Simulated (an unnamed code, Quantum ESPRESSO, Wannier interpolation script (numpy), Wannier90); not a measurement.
## Berry curvature and Hall response of 2H MoCl2 monolayer

Aim: the intrinsic anomalous Hall and Nernst conductivities of 2H MoCl2 monolayer, and how far they are converged.

Calculated with the unnamed code; PBE, plane waves, spinors with spin–orbit coupling; Wannier interpolation.

This is a report of a sequence of runs, with most program output left out.

## Step 1: Starting point

The cell holds 3 atoms: 1 Mo and 2 Cl. Cell: a = 3.261 Å, b = 3.261 Å, c = 16.320 Å, α = 90.0°, β = 90.0°, γ = 120.0°. own sheet built from covalent radii, 13 A of vacuum; start for a relaxation. Vacuum lies along c.

 

## Step 2: Coarse relaxation

The built sheet is only a guess, so atoms and in-plane cell are relaxed first, cheaply: no spin–orbit coupling and a coarse mesh. The height of the cell is held.

Contents of input.yaml:

```yaml
crystal:
  lattice:
    - [3.26144, 0.0, 0.0]
    - [-1.63072, 2.82449, 0.0]
    - [0.0, 0.0, 16.32]
  atoms:
    - { symbol: Mo, position: [0.0, 0.0, 0.5], spin: 2.0 }
    - { symbol: Cl, position: [0.33333333, 0.66666667, 0.60158297] }
    - { symbol: Cl, position: [0.33333333, 0.66666667, 0.39841703] }
magnetization:
  spin_polarized: true
kpoints:
  mp_grid: { grid: [6, 6, 1] }
scf:
  occupations: { method: fermi_dirac, width: 0.05 }
  max_iter: 100
hamiltonian:
  xc: pbe
relax:
  adjacent_minimum: "off"
  f_tol: 0.05
  max_steps: 40
  cell: { fix: [c, alpha, beta] }
```

Launch:

```
> dft run input.yaml --threads 4 --pin off --max-ram 10240MiB --backend cpu --events-out ev --progress --plain --runs-dir out
```

Wall time 8.3 s (4 threads of Arm Neoverse V1, shared host); peak memory 0.42 GiB.

Relaxation path:

```csv
step,energy less that of the first step (eV),largest force component (eV/Å),pressure (GPa),volume (Å³)
1,0.0000,0.6058,0.24,150.34
2,-0.0829,0.1436,-0.27,138.87
3,-0.0864,0.0354,0.03,139.70
4,-0.0860,0.0744,0.06,141.74
5,-0.0872,0.0000,0.02,140.65
6*,-0.0869,0.0001,0.02,140.65
```

Relaxation steps marked * repeat the geometry before them on a plane-wave basis chosen anew for their cell, so energy and pressure can jump there. Relaxation step 4 was tried and not accepted.

Forces are held to the 12 operations that the run works with; a distortion that breaks them can't arise in this run.

```csv
cell as run,before,after,change
a (Å),3.261,3.155,-3.3 %
b (Å),3.261,3.155,-3.3 %
```

The atoms that moved most (Å, along periodic axes as changes of fractional coordinates times the final cell, across vacuum about the mean position):

```csv
atom,dx,dy,dz,length
Cl2,0.000,0.000,0.109,0.109
Cl3,0.000,0.000,-0.109,0.109
```

The relaxed structure:

```xyz
3
Lattice="3.1546 0.0000 0.0000 -1.5773 2.7320 0.0000 0.0000 0.0000 16.3200" Properties=species:S:1:pos:R:3
Mo    0.0000    0.0000    8.1600
Cl    0.0000    1.8213    9.9265
Cl    0.0000    1.8213    6.3935
```

## Step 3: Relaxation

A finer mesh and a tighter force limit carry the relaxation on; a new start also renews the basis for the changed cell.

input.yaml, the sections that differ from step 2:

```yaml
crystal:
  lattice:
    - [3.1546225185, 0.0, 0.0]
    - [-1.5773112592, 2.7319832404, 0.0]
    - [0.0, 0.0, 16.32]
  atoms:
    - { symbol: Mo, position: [0.0, 0.0, 0.5], spin: 2.0 }
    - { symbol: Cl, position: [0.3333333333, 0.6666666667, 0.6082419253] }
    - { symbol: Cl, position: [0.3333333333, 0.6666666667, 0.3917580747] }
kpoints:
  mp_grid: { grid: [9, 9, 1] }
relax:
  adjacent_minimum: "off"
  f_tol: 0.01
  max_steps: 60
  cell: { fix: [c, alpha, beta] }
# magnetization, scf, hamiltonian: as in step 2
```

Run time: 6.4 s. Hardware: 4 threads; peak memory 0.44 GiB; 22 s of CPU time.

Step by step:

```csv
step,energy less that of the first step (eV),largest force component (eV/Å),pressure (GPa),volume (Å³)
1,0.0000,0.0200,-0.12,140.65
2,-0.0013,0.0018,0.01,139.15
3*,-0.0013,0.0018,0.01,139.15
```

Relaxation steps marked * repeat the geometry before them on a plane-wave basis chosen anew for their cell, so energy and pressure can jump there.

Forces are held to the 12 operations that the run works with; a distortion that breaks them can't arise in this run.

```csv
cell as run,before,after,change
a (Å),3.155,3.138,-0.5 %
b (Å),3.155,3.138,-0.5 %
```

The atoms that moved most (Å, along periodic axes as changes of fractional coordinates times the final cell, across vacuum about the mean position):

```csv
atom,dx,dy,dz,length
Cl3,0.000,0.000,-0.011,0.011
Cl2,0.000,0.000,0.011,0.011
```

Final coordinates:

```xyz
3
Lattice="3.1377 0.0000 0.0000 -1.5688 2.7173 0.0000 0.0000 0.0000 16.3200" Properties=species:S:1:pos:R:3
Mo    0.0000    0.0000    8.1600
Cl    0.0000    1.8115    9.9371
Cl    0.0000    1.8115    6.3829
```

The net moment goes from 0.79 to 0.54 μB between the two meshes, so the state isn't converged in the mesh.

The relaxations use PAW potentials, the runs below norm-conserving ones.

## Step 4: The state with spin–orbit coupling

Without spin–orbit coupling the anomalous Hall conductivity of a collinear magnet vanishes, so the run uses two-component states. It also sets the energy scale for the windows of the Wannier step. With the coupling on, the direction of the moments lowers the symmetry and decides which components may be finite. A path through the zone is solved too, as a test for the model.

Starting order: parallel moments, majority spin along (0.00, 0.00, 1.00).

Contents of input.yaml:

```yaml
crystal:
  lattice:
    - [3.1376869375, 0.0, 0.0]
    - [-1.5688434687, 2.717316597, 0.0]
    - [0.0, 0.0, 16.32]
  atoms:
    - { symbol: Mo, position: [0.0, 0.0, 0.5], spin: 2.0, spin_axis: [0.0, 0.0, 1.0] }
    - { symbol: Cl, position: [0.3333333333, 0.6666666667, 0.608893038] }
    - { symbol: Cl, position: [0.3333333333, 0.6666666667, 0.391106962] }
kpoints:
  mp_grid: { grid: [8, 8, 1] }
  band_path:
    path:
      - [0.0, 0.0, 0.0]
      - [0.5, 0.0, 0.0]
      - [0.3333333333, 0.3333333333, 0.0]
      - [0.0, 0.0, 0.0]
    npoints: 15
scf:
  occupations: { method: fermi_dirac, width: 0.05 }
  n_extra_bands: 10
  max_iter: 120
hamiltonian:
  xc: pbe
  pseudopotentials: { kind: nc_fr }
magnetization:
  noncollinear: true
  spin_orbit: true
basis:
  ecutwfc: 870.0
output:
  write_bands: true
  eigenvalues: true
checkpoint:
  write: ck
```

Run time: 59 s. Hardware: 4 threads; peak memory 1.4 GiB; 3.9 min of CPU time.

Read from the output:

```yaml
fermi_energy: 2.225 eV
magnetization: 0.5587 μB
```

Spin moment about the atom, smooth weight 0.5 Å wide by atom:

```csv
atom,x (μB),y (μB),z (μB),size
Mo1,0.000,0.000,0.368,0.368
Cl2,0.000,0.000,0.036,0.036
Cl3,0.000,0.000,0.036,0.036
```

The largest moment ends at 0.37 μB, far under the largest typed one.

The cutoff lies under the one recommended for these potentials, to save time; total energies need not be converged at it.

## Step 5: Topological invariants

The run restarts from the converged density, follows the filled states over planes of the zone, and reads parities where the symmetry of the state allows it.

input.yaml, the sections that differ from step 4:

```yaml
kpoints:
  mp_grid: { grid: [8, 8, 1] }
checkpoint:
  read: ck
output:
  topological_invariants: true
# crystal, scf, hamiltonian, magnetization, basis: as in step 4
```

Wall time 63 s (4 threads); peak memory 3.4 GiB; 4 min of CPU time.

Planes of the zone:

```csv
normal,place,result
b3,centre,bands touch or are unresolved
```

The lowest 28 bands and the next ones touch, or come too close for this mesh to tell, so no index of the whole zone is read.

## Step 6: Overlaps and projections

Hall sums need up to millions of k-points, far too many to solve directly. Wannier functions carry the Hamiltonian from a coarse mesh to any point. States in the frozen window are kept exactly on the mesh, and the wide outer window gives the s and p orbitals states to project on.

Trial orbitals: Mo 5s, Mo 4d, Cl 3s and Cl 3p (28 spinor functions). The windows are counted from the Fermi energy of the run before: outer to 10.5 eV above it, frozen to 2.2 eV.

input.yaml, the sections that differ from step 5:

```yaml
checkpoint:
  read: ck
  post_process_only: true
output:
  wannier:
    kmesh: [5, 5, 1]
    projections:
      - { species: Mo, l: s, shell: 5 }
      - { species: Mo, l: d, shell: 4 }
      - { species: Cl, l: s, shell: 3 }
      - { species: Cl, l: p, shell: 3 }
    seedname: w
    disentanglement:
      window: [-16.38, 12.69]
      frozen_window: [-16.38, 4.45]
      conv_tol: 1.0e-07
      mix: 0.5
    minimise: true
    conv_tol: 1.0e-05
    max_iter: 1500
    write_tb: true
    ahc: { kmesh: [20, 20, 1], sigma_tolerance_s_per_cm: 10.0 }
# crystal, kpoints, scf, hamiltonian, magnetization, basis: as in step 5
```

Wall time 54 s (4 threads); peak memory 1.2 GiB.

Numbers from this step:

```yaml
gauge_invariant_spread: 27.19 Å²
total_spread: 31.93 Å²
line_searches_of_the_spread: 119
subspace_iterations: 66
```

w.ahc.toml

```text
mesh = [20, 20, 1]
sigma_tolerance_s_per_cm = 10.0
# the errors of sigma are of its sum over the zone: they say nothing of the Wannier model that is summed
dis_n_iter = 66
dis_converged = true
minimise_n_iter = 119
minimise_converged = true
minimise_end = "settled"
b_vectors_match_mmn = true
fermi_source = "both-meshes"

[[fermi]]
fermi_ev = 2.2299
sigma_source = "wannier-interpolation"
sigma_s_per_cm = [0.0010, 0.0059, -8.7008]

[fermi.scan]
fermi_ev = 2.2299
bz_sum = "stratified"
sigma_s_per_cm = [0.0010, 0.0059, -8.7008]
sigma_error_s_per_cm = [0.0073, 0.0095, 3.1452]
stratified_sigma_s_per_cm = [0.0010, 0.0059, -8.7008]
stratified_standard_error_s_per_cm = [0.0073, 0.0095, 3.1452]
near_crossing_error_s_per_cm = 6.6944
filled_states_min_max = [18, 24]
cells_refined = 0

[fermi.scan.terms_ang2]
omega_bar = [-0.0000, 0.0000, 0.0106]
d_a = [0.0000, -0.0000, -0.0212]
d_d = [0.0000, 0.0000, 0.0603]
```

The run warns that some states missed the solver's threshold; the test on the path below shows whether that reached the model.

## Step 7: Berry-phase sums

Now the model is summed over the zone. Several meshes show the convergence; the finer ones use the symmetry of the state to skip equivalent points.

A script picks the subspace from the projections, lowers the spread by a short descent, and takes spin and orbital operators from the orthonormalised projections. Pairs of states closer than 0.02 eV are damped in the spin and orbital sums (the key broadening serves the optics alone). Meshes are rounded to multiples of the Wannier mesh, and the results are averaged over the point group, which imposes its zeros and equalities. The tops of the windows are set anew from the energies on the Wannier mesh. The cell holds 16.3 Å along the normal, vacuum included. Logs give S/cm of that cell; tables and results give the sheet's conductance, and components with a current or field along the normal have no meaning. The axis is that of the majority spin, which the programs print as a positive magnetization.

Contents of berry.in:

```
seed = w
model = projections
fermi_energy = 2.22456
temperature = 300
threads = 4
electrons = 20
moments = -0.000 0.000 0.368  -0.000 -0.000 0.036  -0.000 0.000 0.036
meshes = 60 60 1  130 130 1  195 195 1
reduce_mesh = true
outer_window = -16.38 12.58
frozen_window = -16.38 4.70
subspace_iterations = 15
spread_steps = 150
start = atomic
broadening = 0.1
plane = -0.5 -0.5 -0.0  1 0 0  0 1 0
plane_points = 61
node_window = 0.2
node_mesh = 14
tight_binding_limit = true
bands_file = bands.tsv
path = 0 0 0  0.5 0 0  0.33333333 0.33333333 0  0 0 0
check_window = 1.5
```

Launch:

```
> python berry.py berry.in
```

Run time: 14 s. Hardware: 4 threads; peak memory 0.15 GiB.

The model's spin moment lies too far from the self-consistent one (limit: 5 % plus 0.06 μB), so its sums are not taken as properties.

This step gave:

| Quantity | Value |
| --- | --- |
| least singular value of the projections | 0.08749 |
| miss along the path near the Fermi energy, r.m.s. | 0.01227 eV |
| miss along the path near the Fermi energy, largest | 0.06040 eV |

## Step 8: The same on the program's own minimised functions

The Hall conductivity doesn't hang on the choice of functions if both span the same states, so a second set is a check.

Contents of berry.in:

```
seed = w
model = tb_file
fermi_energy = 2.22456
temperature = 300
threads = 4
electrons = 20
moments = -0.000 0.000 0.368  -0.000 -0.000 0.036  -0.000 0.000 0.036
meshes = 60 60 1  130 130 1
all_quantities = false
reduce_mesh = true
bands_file = bands.tsv
path = 0 0 0  0.5 0 0  0.33333333 0.33333333 0  0 0 0
check_window = 1.5
```

Launch:

```
> python berry.py berry.in
```

The job ended after 2 s (4 threads; peak memory 0.1 GiB).

Read from the output:

```
miss along the path near the Fermi energy, r.m.s. : 0.01002 eV
total spread                                      : 31.93 Å²
```

On the same mesh the Hall value goes from -0.0322 to -0.0153 e²/h; both are small. The Nernst value goes from 0.41 to 0.52 nA/K.

## Step 9: Another try

One choice of the model is changed to see whether the results hang on it: no averaging over the point group.

Contents of berry.in:

```
seed = w
model = projections
fermi_energy = 2.22456
temperature = 300
threads = 4
electrons = 20
moments = -0.000 0.000 0.368  -0.000 -0.000 0.036  -0.000 0.000 0.036
meshes = 60 60 1
outer_window = -16.38 12.58
frozen_window = -16.38 4.70
subspace_iterations = 15
spread_steps = 150
start = atomic
broadening = 0.1
symmetrise = false
reduce_mesh = false
bands_file = bands.tsv
path = 0 0 0  0.5 0 0  0.33333333 0.33333333 0  0 0 0
check_window = 1.5
```

Launch:

```
> python berry.py berry.in
```

It took 6.2 s on 4 threads; peak memory 0.12 GiB.

This step gave:

```yaml
gauge_invariant_spread: 27.76 Å²
miss_along_the_path_near_the_fermi_energy_r_m_s: 0.01227 eV
miss_along_the_path_near_the_fermi_energy_largest: 0.06040 eV
total_spread: 32.76 Å²
```

On the same mesh the Hall value goes from -0.0221 to -0.0214 e²/h; both are small. The Nernst value goes from 0.42 to 0.42 nA/K.

## Step 10: Another try

One choice of the model is changed to see whether the results hang on it: neither subspace iterations nor spread descent (projections alone).

Contents of berry.in:

```
seed = w
model = projections
fermi_energy = 2.22456
temperature = 300
threads = 4
electrons = 20
moments = -0.000 0.000 0.368  -0.000 -0.000 0.036  -0.000 0.000 0.036
meshes = 60 60 1  130 130 1
reduce_mesh = true
outer_window = -16.38 12.58
frozen_window = -16.38 4.70
start = atomic
broadening = 0.1
spread_steps = 0
subspace_iterations = 0
bands_file = bands.tsv
path = 0 0 0  0.5 0 0  0.33333333 0.33333333 0  0 0 0
check_window = 1.5
```

Launch:

```
> python berry.py berry.in
```

It took 3.8 s on 4 threads; peak memory 0.12 GiB; 12 s of CPU time.

This step gave:

```
gauge-invariant spread                             : 32.70 Å²
miss along the path near the Fermi energy, r.m.s.  : 0.03557 eV
miss along the path near the Fermi energy, largest : 0.1400 eV
total spread                                       : 42.82 Å²
```

On the same mesh the Hall value goes from -0.0322 to -0.0585 e²/h; both are small. The Nernst value goes from 0.41 to -0.21 nA/K.

## Step 11: Outcome

| Item | Value |
| --- | --- |
| Hall conductivities | none obtained |

No Hall value is taken from this chain: the model's moment is off, as told above.

[Logs and program files are shortened in this print: banners, set-up blocks, solver, clock and traceback lines can be left out without a mark of their own.]

[Logs are printed without paths, hosts, clocks, repeated set-up lines and the standing remarks that a program may print on its own settings, such as how far it seeks lower states.]

[Hosts, paths, dates, database ids (printed as entryN), source tags and the programs' standing remarks are cut or masked in the printed files.]

[Where a cell is said to come from a database of computed structures, the database is the Materials Project.]

[Lattice constants of own cells that a recipe calls measured were typed without a cited source.]

[This study's Quantum ESPRESSO runs used version 7.5.]
